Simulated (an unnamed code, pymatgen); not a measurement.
## Mn₂InAg₄Sn: diffraction from a script

Wanted: positions, intensities and indices of the lines of Mn2InAg4Sn. A made-up structure: cell and coordinates come from a PBEsol relaxation of a made-up starting structure.

Library: pymatgen 2026.9.24; kinematic powder X-ray diffraction, neutral independent atoms without anomalous dispersion, Lorentz-polarisation factor of an unpolarised beam without monochromator.

## Run 1: Mo Kα (mean) X-rays, λ = 0.71073 Å

Contents of sample.cif:

```cif
data_sample
_cell_length_a 3.11293
_cell_length_b 4.46573
_cell_length_c 10.62950
_cell_angle_alpha 90.0000
_cell_angle_beta 90.0000
_cell_angle_gamma 90.0000
_space_group_name_H-M_alt 'Pmm2'
_space_group_IT_number 25
loop_
_space_group_symop_operation_xyz
  'x,y,z'
  '-x,-y,z'
  '-x,y,z'
  'x,-y,z'
loop_
_atom_site_label
_atom_site_type_symbol
_atom_site_fract_x
_atom_site_fract_y
_atom_site_fract_z
_atom_site_occupancy
  Sn1 Sn 0.500000 0.500000 0.34398 1
  In1 In 0.000000 0.000000 0.15271 1
  Ag1 Ag 0.500000 0.000000 0.90766 1
  Ag2 Ag 0.000000 0.000000 0.43692 1
  Ag3 Ag 0.000000 0.500000 0.59459 1
  Ag4 Ag 0.500000 0.500000 0.06443 1
  Mn1 Mn 0.500000 0.000000 0.66256 1
  Mn2 Mn 0.000000 0.500000 0.83925 1
```

File run.py:

```python
from pymatgen.analysis.diffraction.xrd import ATOMIC_SCATTERING_PARAMS, XRDCalculator
from pymatgen.core import Structure

# the library's third Sn coefficient (2.118) makes f(Sn) 14 % too large; refitted to Waasmaier-Kirfel values
ATOMIC_SCATTERING_PARAMS["Sn"][2][0] = 2.78
s = Structure.from_file("sample.cif")
print(s.composition.formula, "|", len(s), "sites | density %.3f g/cm^3" % s.density)
calc = XRDCalculator(wavelength="MoKa")
pat = calc.get_pattern(s, two_theta_range=(2, 25))
print("2theta      d       I   hkl x multiplicity")
for tt, d, i, hkls in zip(pat.x, pat.d_hkls, pat.y, pat.hkls):
    if i >= 1:
        print("%7.3f %7.4f %7.2f  " % (tt, d, i) + " ".join("(" + " ".join(map(str, h["hkl"])) + ")x%d" % h["multiplicity"] for h in hkls))
```

```console
$ python run.py
```

```text
Mn2 In1 Ag4 Sn1 | 8 sites | density 8.708 g/cm^3
2theta      d       I   hkl x multiplicity
  3.832 10.6295    9.06  (0 0 1)x2
  7.668  5.3147    7.19  (0 0 2)x2
  9.903  4.1171    1.94  (0 1 1)x4
 11.932  3.4190    1.08  (0 1 2)x4
 13.663  2.9875   13.15  (1 0 1)x4
 14.712  2.7756   15.43  (0 1 3)x4
 15.205  2.6861    6.64  (1 0 2)x4
 15.370  2.6574   19.68  (0 0 4)x2
 15.998  2.5537    3.25  (1 1 0)x4
 16.456  2.4831  100.00  (1 1 1)x8
 17.481  2.3386   24.24  (1 0 3)x4
 17.905  2.2836   63.12  (0 1 4)x4
 18.315  2.2329   47.12  (0 2 0)x2
 19.754  2.0717   58.72  (1 1 3)x8
 19.881  2.0586    1.38  (0 2 2)x4
 20.254  2.0211    2.06  (1 0 4)x4
 21.338  1.9195    1.69  (0 1 5)x4
 22.921  1.7885    6.29  (1 2 1)x8
 23.357  1.7556   10.91  (1 0 5)x4
 23.888  1.7171    3.95  (1 2 2)x8
 23.996  1.7095   11.18  (0 2 4)x4
 24.925  1.6467    2.27  (0 1 6)x4
```

Time and hardware: 1.3 s on 4 threads of Arm Neoverse V1 (shared host), peak memory 0.17 GiB.

22 lines are printed; the strongest is 111 at 16.46° (d = 2.483 Å).

## Run 2: Mo Kα (mean) X-rays, λ = 0.71073 Å

Changes to run.py:

```diff
@@ -8 +8 @@
-calc = XRDCalculator(wavelength="MoKa")
+calc = XRDCalculator(wavelength="MoKa", debye_waller_factors={"Sn": 0.64, "In": 0.86, "Ag": 0.63, "Mn": 0.84})
```

```console
$ python run.py
```

```text
Mn2 In1 Ag4 Sn1 | 8 sites | density 8.708 g/cm^3
2theta      d       I   hkl x multiplicity
  3.832 10.6295    9.58  (0 0 1)x2
  7.668  5.3147    7.56  (0 0 2)x2
  9.903  4.1171    2.01  (0 1 1)x4
 11.932  3.4190    1.17  (0 1 2)x4
 13.663  2.9875   13.56  (1 0 1)x4
 14.712  2.7756   15.68  (0 1 3)x4
 15.205  2.6861    6.72  (1 0 2)x4
 15.370  2.6574   19.82  (0 0 4)x2
 15.998  2.5537    3.28  (1 1 0)x4
 16.456  2.4831  100.00  (1 1 1)x8
 17.481  2.3386   23.96  (1 0 3)x4
 17.905  2.2836   62.63  (0 1 4)x4
 18.315  2.2329   46.58  (0 2 0)x2
 19.754  2.0717   57.69  (1 1 3)x8
 19.881  2.0586    1.39  (0 2 2)x4
 20.254  2.0211    2.02  (1 0 4)x4
 21.338  1.9195    1.64  (0 1 5)x4
 22.921  1.7885    6.18  (1 2 1)x8
 23.357  1.7556   10.39  (1 0 5)x4
 23.888  1.7171    3.74  (1 2 2)x8
 23.996  1.7095   10.48  (0 2 4)x4
 24.925  1.6467    2.11  (0 1 6)x4
```

It took 1.3 s on 4 threads of Arm Neoverse V1, on a shared host, peak memory 0.17 GiB.

22 lines are printed; the strongest is 111 at 16.46° (d = 2.483 Å).

## Run 3: Mo Kα (mean) X-rays, λ = 0.71073 Å

Changes to run.py:

```diff
@@ -8 +8 @@
-calc = XRDCalculator(wavelength="MoKa", debye_waller_factors={"Sn": 0.64, "In": 0.86, "Ag": 0.63, "Mn": 0.84})
+calc = XRDCalculator(wavelength="MoKa", debye_waller_factors={"Sn": 1.28, "In": 1.72, "Ag": 1.26, "Mn": 1.68})
```

```console
$ python run.py
```

```text
Mn2 In1 Ag4 Sn1 | 8 sites | density 8.708 g/cm^3
2theta      d       I   hkl x multiplicity
  3.832 10.6295   10.12  (0 0 1)x2
  7.668  5.3147    7.94  (0 0 2)x2
  9.903  4.1171    2.09  (0 1 1)x4
 11.932  3.4190    1.25  (0 1 2)x4
 13.663  2.9875   13.98  (1 0 1)x4
 14.712  2.7756   15.94  (0 1 3)x4
 15.205  2.6861    6.80  (1 0 2)x4
 15.370  2.6574   19.97  (0 0 4)x2
 15.998  2.5537    3.30  (1 1 0)x4
 16.456  2.4831  100.00  (1 1 1)x8
 17.481  2.3386   23.68  (1 0 3)x4
 17.905  2.2836   62.13  (0 1 4)x4
 18.315  2.2329   46.04  (0 2 0)x2
 19.754  2.0717   56.69  (1 1 3)x8
 19.881  2.0586    1.40  (0 2 2)x4
 20.254  2.0211    1.98  (1 0 4)x4
 21.338  1.9195    1.58  (0 1 5)x4
 22.921  1.7885    6.07  (1 2 1)x8
 23.357  1.7556    9.90  (1 0 5)x4
 23.888  1.7171    3.54  (1 2 2)x8
 23.996  1.7095    9.83  (0 2 4)x4
 24.925  1.6467    1.96  (0 1 6)x4
```

It took 1.4 s on 4 threads of Arm Neoverse V1 (shared host), peak memory 0.17 GiB.

22 lines are printed; the strongest is 111 at 16.46° (d = 2.483 Å).

## Run 4: Mo Kα (mean) X-rays, λ = 0.71073 Å

Changes to run.py:

```diff
@@ -8 +8 @@
-calc = XRDCalculator(wavelength="MoKa", debye_waller_factors={"Sn": 1.28, "In": 1.72, "Ag": 1.26, "Mn": 1.68})
+calc = XRDCalculator(wavelength="MoKa", debye_waller_factors={"Sn": 2.56, "In": 3.44, "Ag": 2.52, "Mn": 3.36})
```

```console
$ python run.py
```

```text
Mn2 In1 Ag4 Sn1 | 8 sites | density 8.708 g/cm^3
2theta      d       I   hkl x multiplicity
  3.832 10.6295   11.29  (0 0 1)x2
  7.668  5.3147    8.78  (0 0 2)x2
  9.903  4.1171    2.26  (0 1 1)x4
 11.932  3.4190    1.44  (0 1 2)x4
 13.663  2.9875   14.86  (1 0 1)x4
 14.712  2.7756   16.46  (0 1 3)x4
 15.205  2.6861    6.97  (1 0 2)x4
 15.370  2.6574   20.26  (0 0 4)x2
 15.998  2.5537    3.35  (1 1 0)x4
 16.456  2.4831  100.00  (1 1 1)x8
 17.481  2.3386   23.13  (1 0 3)x4
 17.905  2.2836   61.16  (0 1 4)x4
 18.315  2.2329   44.98  (0 2 0)x2
 19.754  2.0717   54.72  (1 1 3)x8
 19.881  2.0586    1.41  (0 2 2)x4
 20.254  2.0211    1.91  (1 0 4)x4
 21.338  1.9195    1.48  (0 1 5)x4
 22.921  1.7885    5.83  (1 2 1)x8
 23.357  1.7556    8.99  (1 0 5)x4
 23.888  1.7171    3.18  (1 2 2)x8
 23.996  1.7095    8.64  (0 2 4)x4
 24.925  1.6467    1.69  (0 1 6)x4
```

Time and hardware: 1.3 s on 4 threads of Arm Neoverse V1, on a shared host, peak memory 0.17 GiB.

22 lines are printed; the strongest is 111 at 16.46° (d = 2.483 Å).

**Reading.** The cell of run 1 is orthorhombic, Pmm2. In the true structure no condition holds for general hkl: the lattice is primitive. The space group sets no further condition on zones or rows. Absences alone leave P222, P2mm, Pm2m, Pmm2 and Pmmm; intensities must choose among them. The listed lines don't settle it: they also obey conditions that the true group lacks (for one, hk0: h+k=2n), since the lines that break them are weak, overlapped or out of range. Groups such as P2_1mn, Pm2_1n, Pmmn, P2_12_12, P2_122 and P22_12, each with conditions of its own, can't be excluded from this list.

[Logs are printed without paths, hosts, clocks, repeated set-up lines and the standing remarks that a program may print on its own settings, such as how far it seeks lower states.]

[A formula made up here can match a known compound.]
